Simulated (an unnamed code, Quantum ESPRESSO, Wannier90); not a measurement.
# straight Mo chain, spacing 2.25 Å: Wannier functions and conductance, part 3 of 6

Wanted: localised orbitals and the quantum conductance of this wire: straight Mo chain, spacing 2.25 Å.

Quantum ESPRESSO 7.5 and Wannier90 3.1.0; plane-wave DFT, PBE, GBRV ultrasoft pseudopotentials; cross-check by the unnamed code with PAW datasets.

So far. Step 2 (SCF with pw.x): The run needed 11 iterations to bring the estimated error under 1e-07 Ry. Step 6 (Wannier functions and transport, with dis_win_max − E_F …): The outer window must hold at least num_wann states at every k: widen it, with enough bands computed to fill it.

## 7. Neighbour list from wannier90 -pp

Level of this step: maximally localised Wannier functions and ballistic conductance; plane-wave DFT, PBE, GBRV ultrasoft pseudopotentials (Wannier90).

The cure tried: a wider outer window, at both ends where needed.

The .win file sets projections and windows: states in the frozen window are kept exactly, the outer window gives room to disentangle.

wan.win

```
num_wann = 9
num_bands = 36
num_iter = 200
num_print_cycles = 20
conv_tol = 1e-8
conv_window = 5
guiding_centres = true
dis_num_iter = 1500
dis_conv_tol = 1e-8
dis_win_min = -12.7512
dis_win_max = 18.2488
dis_froz_max = -0.2512
search_shells = 120
fermi_energy = -1.7512

transport = true
transport_mode = bulk
one_dim_axis = z
dist_cutoff = 17.9
dist_cutoff_mode = one_dim
tran_win_min = -4.0
tran_win_max = 2.0
tran_energy_step = 0.02

bands_plot = true
bands_num_points = 96
begin kpoint_path
G 0.0 0.0 0.0 Z 0.0 0.0 0.5
end kpoint_path

begin projections
Mo:s;p;d
end projections

begin unit_cell_cart
ang
  8.0000000000 0.0000000000 0.0000000000
  0.0000000000 8.0000000000 0.0000000000
  0.0000000000 0.0000000000 2.2500000000
end unit_cell_cart

begin atoms_frac
  Mo 0.0000000000 0.0000000000 0.0000000000
end atoms_frac

mp_grid = 1 1 16
begin kpoints
  0.0 0.0 0.0000000000
  0.0 0.0 0.0625000000
  0.0 0.0 0.1250000000
  0.0 0.0 0.1875000000
  0.0 0.0 0.2500000000
  0.0 0.0 0.3125000000
  0.0 0.0 0.3750000000
  0.0 0.0 0.4375000000
  0.0 0.0 0.5000000000
  0.0 0.0 0.5625000000
  0.0 0.0 0.6250000000
  0.0 0.0 0.6875000000
  0.0 0.0 0.7500000000
  0.0 0.0 0.8125000000
  0.0 0.0 0.8750000000
  0.0 0.0 0.9375000000
end kpoints
```

The run is started by

```bash
$ OMP_NUM_THREADS=1 wannier90.x -pp wan > wan.pp.log
```

Log:

```text
[banner, memory and clock lines left out]
+---------------------------------------------------+
             |                                                   |
             |                   WANNIER90                       |
             |                                                   |
             +---------------------------------------------------+
             |                                                   |
             |        Welcome to the Maximally-Localized         |
             |        Generalized Wannier Functions code         |
             |                             |
             |                                                   |
             |                                                   |
             |  Wannier90 Developer Group:                       |
             |    Giovanni Pizzi    (EPFL)                       |
             |    Valerio Vitale    (Cambridge)                  |
             |    David Vanderbilt  (Rutgers University)         |
             |    Nicola Marzari    (EPFL)                       |
             |    Ivo Souza         (Universidad del Pais Vasco) |
             |    Arash A. Mostofi  (Imperial College London)    |
             |    Jonathan R. Yates (University of Oxford)       |
             |                                                   |
             |  For the full list of Wannier90 3.x authors,      |
             |  please check the code documentation and the      |
             |  README on the GitHub page of the code            |
             |                                                   |
             |                                                   |
             |                                                   |
             |  [ref] "Wannier90 as a community code:            |
             |        new features and applications",            |
             |        165902 (2020).                             |
             |            |
             |                                                   |
             |  in any publications arising from the use of      |
             |                                                   |
             |  [ref] "Maximally Localized Generalised Wannier   |
             |         Functions for Composite Energy Bands"     |
             |         N. Marzari and D. Vanderbilt              |
             |         Phys. Rev. B 56 12847 (1997)              |
             |                                                   |
             |  [ref] "Maximally Localized Wannier Functions     |
             |         for Entangled Energy Bands"               |
             |         I. Souza, N. Marzari and D. Vanderbilt    |
             |         Phys. Rev. B 65 035109 (2001)             |
             |                                                   |
             |                                                   |
             | Copyright (c) 1996-2020                           |
             |        The Wannier90 Developer Group and          |
             |        individual contributors                    |
             |                                                   |
             |      Release: 3.1.0        5th March    2020      |
             |                                                   |
             | This program is free software; you can            |
             | redistribute it and/or modify it under the terms  |
             | of the GNU General Public License as published by |
             | the Free Software Foundation; either version 2 of |
             | the License, or (at your option) any later version|
             |                                                   |
             | This program is distributed in the hope that it   |
             | will be useful, but WITHOUT ANY WARRANTY; without |
             | even the implied warranty of MERCHANTABILITY or   |
             | FITNESS FOR A PARTICULAR PURPOSE. See the GNU     |
             | General Public License for more details.          |
             |                                                   |
             | You should have received a copy of the GNU General|
             | Public License along with this program; if not,   |
             | write to the Free Software Foundation, Inc.,      |
             | 675 Mass Ave, Cambridge, MA 02139, USA.           |
             |                                                   |
             +---------------------------------------------------+
             +---------------------------------------------------+

 ******************************************************************************
 * -> Using CODATA 2006 constant values                                       *
 *    (                      *
 * -> Using Bohr value from CODATA                                            *
 ******************************************************************************

 Running in serial (with parallel executable)

                                    ------
                                    SYSTEM
                                    ------

                              Lattice Vectors (Ang)
                    a_1     8.000000   0.000000   0.000000
                    a_2     0.000000   8.000000   0.000000
                    a_3     0.000000   0.000000   2.250000

                   Unit Cell Volume:     144.00000  (Ang^3)

                        Reciprocal-Space Vectors (Ang^-1)
                    b_1     0.785398   0.000000   0.000000
                    b_2     0.000000   0.785398   0.000000
                    b_3     0.000000   0.000000   2.792527

 *----------------------------------------------------------------------------*
 |   Site       Fractional Coordinate          Cartesian Coordinate (Ang)     |
 +----------------------------------------------------------------------------+
 | Mo   1   0.00000   0.00000   0.00000   |    0.00000   0.00000   0.00000    |
 *----------------------------------------------------------------------------*
                                ------------
                                K-POINT GRID
                                ------------

             Grid size =  1 x  1 x 16      Total points =   16

 *---------------------------------- MAIN ------------------------------------*
 |  Number of Wannier Functions               :                 9             |
 |  Number of Objective Wannier Functions     :                 9             |
 |  Number of input Bloch states              :                36             |
 |  Output verbosity (1=low, 5=high)          :                 1             |
[...]
|  Write on-site energies <0n|H|0n> to file  :                 F             |
 |  Use guiding centre to control phases      :                 T             |
 |  Use phases for initial projections        :                 F             |
 |  Iterations before starting guiding centres:                 0             |
 |  Iterations between using guiding centres  :                 1             |
 *----------------------------------------------------------------------------*
 *------------------------------- DISENTANGLE --------------------------------*
 |  Using band disentanglement                :                 T             |
 |  Total number of iterations                :              1500             |
 |  Mixing ratio                              :             0.500             |
 |  Convergence tolerence                     :         1.000E-08             |
 |  Convergence window                        :                 3             |
 *----------------------------------------------------------------------------*
 *-------------------------------- PLOTTING ----------------------------------*
 |  Plotting interpolated bandstructure       :                 T             |
 |   Number of K-path sections                :                 1             |
 |   Divisions along first K-path section     :                96             |
 |   Output format                            :           gnuplot             |
 |   Output mode                              :               s-k             |
 *----------------------------------------------------------------------------*
 |   K-space path sections:                                                   |
 |    From: G       0.000  0.000  0.000     To: Z       0.000  0.000  0.500   |
 *----------------------------------------------------------------------------*
 *------------------------------- TRANSPORT ----------------------------------*
 |  Transport mode                            :              bulk             |
 |   Hamiltonian from external files          :                 F             |
 |   System extended in                       :                 z             |
 |   Centre of the unit cell to which WF are translated (fract. coords):      |
 |                                       0.000000,    0.000000,    0.000000   |
 |  Fermi energy (eV)                         :            -1.751             |
 *----------------------------------------------------------------------------*

 *---------------------------------- K-MESH ----------------------------------*
 +----------------------------------------------------------------------------+
 |                    Distance to Nearest-Neighbour Shells                    |
 |                    ------------------------------------                    |
 |          Shell             Distance (Ang^-1)          Multiplicity         |
 |          -----             -----------------          ------------         |
 |             1                   0.174533                      2            |
 |             2                   0.349066                      2            |
 |             3                   0.523599                      2            |
 |             4                   0.698132                      2            |
 |             5                   0.785398                      4            |
 |             6                   0.804557                      8            |
 |             7                   0.859475                      8            |
 |             8                   0.872665                      2            |
 |             9                   0.943931                      8            |
 |            10                   1.047198                      2            |
 |            11                   1.050827                      8            |
 |            12                   1.110721                      4            |
 |            13                   1.124350                      8            |
 |            14                   1.164280                      8            |
 |            15                   1.174050                      8            |
 |            16                   1.221730                      2            |
[...]
|           113                   3.009112                     16            |
 |           114                   3.019218                     16            |
 |           115                   3.035569                     16            |
 |           116                   3.039329                      8            |
 |           117                   3.053079                     16            |
 |           118                   3.069250                      8            |
 |           119                   3.084101                     16            |
 |           120                   3.139168                     16            |
 +----------------------------------------------------------------------------+
 | The b-vectors are chosen automatically                                     |
 | The following shells are used:   1,  5                                     |
 +----------------------------------------------------------------------------+
 |                        Shell   # Nearest-Neighbours                        |
 |                        -----   --------------------                        |
 |                          1               2                                 |
 |                          5               4                                 |
 +----------------------------------------------------------------------------+
 | Completeness relation is fully satisfied [Eq. (B1), PRB 56, 12847 (1997)]  |
 +----------------------------------------------------------------------------+
 |                  b_k Vectors (Ang^-1) and Weights (Ang^2)                  |
 |                  ----------------------------------------                  |
 |            No.         b_k(x)      b_k(y)      b_k(z)        w_b           |
 |            ---        --------------------------------     --------        |
 |             1         0.000000    0.000000    0.174533    16.414032        |
 |             2         0.000000    0.000000   -0.174533    16.414032        |
 |             3         0.785398    0.000000    0.000000     0.810569        |
 |             4         0.000000    0.785398    0.000000     0.810569        |
 |             5         0.000000   -0.785398    0.000000     0.810569        |
 |             6        -0.785398    0.000000    0.000000     0.810569        |
 +----------------------------------------------------------------------------+
 |                           b_k Directions (Ang^-1)                          |
 |                           -----------------------                          |
 |            No.           x           y           z                         |
 |            ---        --------------------------------                     |
 |             1         0.000000    0.000000    0.174533                     |
 |             2         0.785398    0.000000    0.000000                     |
 |             3         0.000000    0.785398    0.000000                     |
 +----------------------------------------------------------------------------+

 *============================================================================*

 Starting a new Wannier90 calculation ...

 Exiting... wan.nnkp written.
```

On 1 MPI rank of Intel Xeon Platinum 8259CL at 2.50GHz (Skylake/Cascade Lake), shared host.

## 8. Overlaps and projections

pw2wannier90.x computes the overlaps between neighbouring k-points and the projections.

wan.p2w.in

```
&inputpp
  prefix = 'nscf'
  outdir = './out'
  seedname = 'wan'
  write_mmn = .true.
  write_amn = .true.
  write_unk = .false.
/
```

The run is started by

```bash
$ OMP_NUM_THREADS=1 mpirun -n 4 pw2wannier90.x -in wan.p2w.in > wan.p2w.out
```

Log:

```text
[banner, memory and clock lines left out]
Program PW2WANNIER v.7.5 starts
[citation notice left out]

[...]
Reading nscf_save data

     ./out/nscf.save/

[...]
negative rho (up, down):  1.349E-03 0.000E+00
     Reading collected, re-writing distributed wavefunctions

      Spin CASE ( default = unpolarized )

  Wannier mode is: standalone

  -----------------
  *** Reading nnkp
  -----------------

  Checking info from wannier.nnkp file

  - Real lattice is ok
  - Reciprocal lattice is ok
  - K-points are ok
  - Number of wannier functions is ok (  9)
  - All guiding functions are given

  Projections:
    0.000000    0.000000    0.000000  0  1  1    1.000000
    0.000000    0.000000    0.000000  1  1  1    1.000000
    0.000000    0.000000    0.000000  1  2  1    1.000000
    0.000000    0.000000    0.000000  1  3  1    1.000000
    0.000000    0.000000    0.000000  2  1  1    1.000000
    0.000000    0.000000    0.000000  2  2  1    1.000000
    0.000000    0.000000    0.000000  2  3  1    1.000000
    0.000000    0.000000    0.000000  2  4  1    1.000000
    0.000000    0.000000    0.000000  2  5  1    1.000000

  Reading data about k-point neighbours

  All neighbours are found

  Opening pp-files

  *** Compute  A projections

  Number of local k points =       16
       1       2       3       4       5       6       7       8       9      10
      11      12      13      14      15      16
  AMN calculated

  ---------------
  *** Compute  M
  ---------------

  Number of local k points =       16
       1       2       3       4       5       6       7       8       9      10
      11      12      13      14      15      16
  MMN calculated

  *** Orbital terms are not computed

  *** SHC terms are not computed

  ----------------
  *** Write bands
  ----------------

  *** Plot info is not printed

  *** Parity info is not printed

  ------------
  *** Stop pp
  ------------

     Internal routines:
```

Hardware: 4 MPI ranks.

(Part 3 of 6 ends here.)

[Logs are printed without paths, hosts, clocks, repeated set-up lines and the standing remarks that a program may print on its own settings, such as how far it seeks lower states.]

[Hosts, paths, dates, database ids (printed as entryN), source tags and the programs' standing remarks are cut or masked in the printed files.]

[Maps of the electrostatic potential energy from the unnamed code leave out the sawtooth potential of an applied field or a dipole correction, so their vacuum need not be flat; planar profiles and work functions include it.]
